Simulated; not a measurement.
# A CdS/ZnSe heterostructure: alignment and tunnelling, part 3 of 3

Aim: the band alignment of CdS/ZnSe and what a thin layer of the second crystal passes. The lead is CdS zinc blende(001) and the layer set into it ZnSe zinc blende(001), on a common net of side 4.059 Å (-3.4 % and +0.0 % against typed lattice constants near PBE's). Layer spacings come from each crystal relaxed along the normal on that net, and the joins take bond lengths estimated from both crystals. The first steps treat the bulk crystals alone.

PBE DFT, plane waves, PAW files (the session's first sound run).

So far. Step 14 (T(E) with relaxed joins, stack CdS 12 / ZnSe 12 …): At the listed wavevectors the lead's channels close after -0.80 eV and open again at +0.28 eV (grid energies). At +0.48 eV, 0.2 eV over the upper of these grid energies, the mean transmission is 0.31, and at -1.00 eV it is 1.7. In the worse lead the potential repeats within 2.5 meV, which the program lets pass. Step 15 (Band offsets on the relaxed joins): The valence offset is +0.33 eV.

### Step 16. A repeat with changed settings

This step: PBE DFT, plane waves, PAW files; ballistic transmission by layer matching, the first crystal as both leads; changed: output.transmission.temperature = 0.5.

System of this step: CdS (12) / ZnSe (2). The cell holds 14 atoms: 6 Cd, 6 S, 1 Zn and 1 Se. Cell: a = 4.059 Å, b = 4.059 Å, c = 21.551 Å, α = 84.6°, β = 84.6°, γ = 90.0°. Regions: 0: CdS, 12 atoms (6 Cd and 6 S); 1: ZnSe, 2 atoms (1 Zn and 1 Se). The structure's axis is c.

This run repeats an earlier one, its twin (the barrier run, CdS 12 / ZnSe 2), with one setting changed (output.transmission.temperature; files written aside). The setting was drawn as a possible misstep, on purpose. Where the input is shown as a difference, that is against the step before, not the twin.

Input file input.yaml:

```yaml
crystal:
  lattice:
    - [4.059, 0.0, 0.0]
    - [0.0, 4.059, 0.0]
    - [2.0295, 2.0295, 21.3585372764]
  atoms:
    - { symbol: Cd, position: [0.0, 0.0, 0.0] }
    - { symbol: S, position: [0.4638300819, -0.0361699181, 0.0723398362] }
    - { symbol: Cd, position: [0.4276601638, 0.4276601638, 0.1446796725] }
    - { symbol: S, position: [-0.1085097543, 0.3914902457, 0.2170195087] }
    - { symbol: Cd, position: [-0.1446796725, -0.1446796725, 0.2893593449] }
    - { symbol: S, position: [0.3191504094, -0.1808495906, 0.3616991811] }
    - { symbol: Cd, position: [0.2829804913, 0.2829804913, 0.4340390174] }
    - { symbol: S, position: [-0.2531894268, 0.2468105732, 0.5063788536] }
    - { symbol: Cd, position: [-0.2893593449, -0.2893593449, 0.5787186898] }
    - { symbol: S, position: [0.174470737, -0.325529263, 0.6510585261] }
    - { symbol: Cd, position: [0.1383008189, 0.1383008189, 0.7233983623] }
    - { symbol: S, position: [-0.3978690993, 0.1021309007, 0.7957381985] }
    - { symbol: Zn, position: [-0.4247534316, -0.4247534316, 0.8495068632] }
    - { symbol: Se, position: [0.0417547316, -0.4582452684, 0.9164905369] }
kpoints:
  mp_grid: { grid: [6, 6, 1] }
scf:
  occupations: { method: fermi_dirac, width: 0.02585 }
  max_iter: 120
hamiltonian:
  xc: pbe
output:
  eigenvalues: true
  transmission:
    leads: [[5, 7]]
    kpoints: [[0.0, 0.0]]
    e_range: [-2.0, 2.5]
    de: 0.06
    temperature: 0.5
  write_potential: true
  write_density: true
  volumetric_format: npy
```

Command:

```console
> dft run input.yaml --threads 4 --pin off --max-ram 10240MiB --backend cpu --events-out ev --progress --plain --runs-dir out
```

It took 0.09 s on 4 threads of Intel Xeon Platinum 8124M at 3.00GHz (Skylake/Cascade Lake), shared host; peak memory 0.12 GiB.

The program refused the input before any cycle.

The program's message: “Error: invalid value for `output.transmission.temperature`: must be finite and ≥ 1.2; got 0.5 K”

The change that led to it: output.transmission.temperature = 0.5.

### Step 17. A repeat with changed settings

This step: PBE DFT, plane waves, PAW files; ballistic transmission by layer matching, the first crystal as both leads; changed: output.transmission.e_range = [0, 2], output.transmission.de = 0.05.

This run repeats an earlier one, its twin (the barrier run, CdS 12 / ZnSe 2), with two settings changed (output.transmission.e_range, output.transmission.de; files written aside). It is meant to test what the energy window and step decide. Where the input is shown as a difference, that is against the step before, not the twin.

input.yaml, as its differences from that of step 16:

```diff
@@ -29,8 +29,3 @@
   eigenvalues: true
-  transmission:
-    leads: [[5, 7]]
-    kpoints: [[0.0, 0.0]]
-    e_range: [-2.0, 2.5]
-    de: 0.06
-    temperature: 0.5
+  transmission: { leads: [[5, 7]], kpoints: [[0.0, 0.0]], e_range: [0, 2], de: 0.05 }
   write_potential: true
```

Elapsed: 18 s, on 4 threads; peak memory 1.5 GiB; 69 s of CPU time.

Numbers from this step:

```
free energy                      : -63736.3553 eV
Fermi energy                     : 7.226 eV
potential step in the lower lead : 5.2 meV
```

One spin. Table of transmission, mean over the listed wavevectors by energy, zero at the Fermi level:

energy (eV), transmission, mean over the listed wavevectors and a bar:
```
    0.000      0.000 
    0.050      0.000 
    0.100      0.000 
    0.150      0.000 
    0.200      0.000 
    0.250      0.000 
    0.300      0.000 
    0.400      0.864 ###########################
    0.450      0.909 ############################
    0.500      0.932 #############################
    0.550      0.945 #############################
    0.600      0.954 #############################
    0.650      0.960 ##############################
    0.700      0.964 ##############################
    0.750      0.967 ##############################
    0.800      0.969 ##############################
    0.850      0.971 ##############################
    0.900      0.972 ##############################
    0.950      0.973 ##############################
    1.050      0.974 ##############################
    1.100      0.975 ##############################
    1.150      0.975 ##############################
    1.200      0.975 ##############################
    1.250      0.975 ##############################
    1.300      0.975 ##############################
    1.350      0.975 ##############################
    1.400      0.975 ##############################
    1.450      0.975 ##############################
    1.500      0.975 ##############################
    1.550      0.975 ##############################
    1.600      0.974 ##############################
    1.700      0.974 ##############################
    1.750      0.974 ##############################
    1.800      0.974 ##############################
    1.850      0.974 ##############################
    1.900      0.974 ##############################
    1.950      0.974 ##############################
    2.000      0.974 ##############################
```

The mean transmission between +0.04 and +1.96 eV (each run's own grid, so a coarse step samples sharp features differently) is 0.807 against 0.809 in the twin: no change within 1 %.

### Step 18. Results

```
valence-band offset (barrier less lead)    : 0.486 eV
conduction-band offset (barrier less lead) : 0.633 eV
valence-band offset, relaxed joins         : 0.330 eV
conduction-band offset, relaxed joins      : 0.477 eV
```

What this shows: On joins as laid the valence offset is +0.49 eV and the conduction offset +0.63 eV. The gaps are staggered (type II): the layer blocks electrons and collects holes. The offsets join the lowest edges, whatever their valley, so carriers of one wavevector can meet a higher barrier. On relaxed joins the offsets are +0.33 and +0.48 eV, of the same type. A semilocal functional narrows gaps, and that error enters the offsets. The transmission is the mean over the listed wavevectors alone, without spin-orbit coupling.

[Logs are printed without paths, hosts, clocks, repeated set-up lines and the standing remarks that a program may print on its own settings, such as how far it seeks lower states.]

[Hosts, paths, dates, database ids (printed as entryN), source tags and the programs' standing remarks are cut or masked in the printed files.]
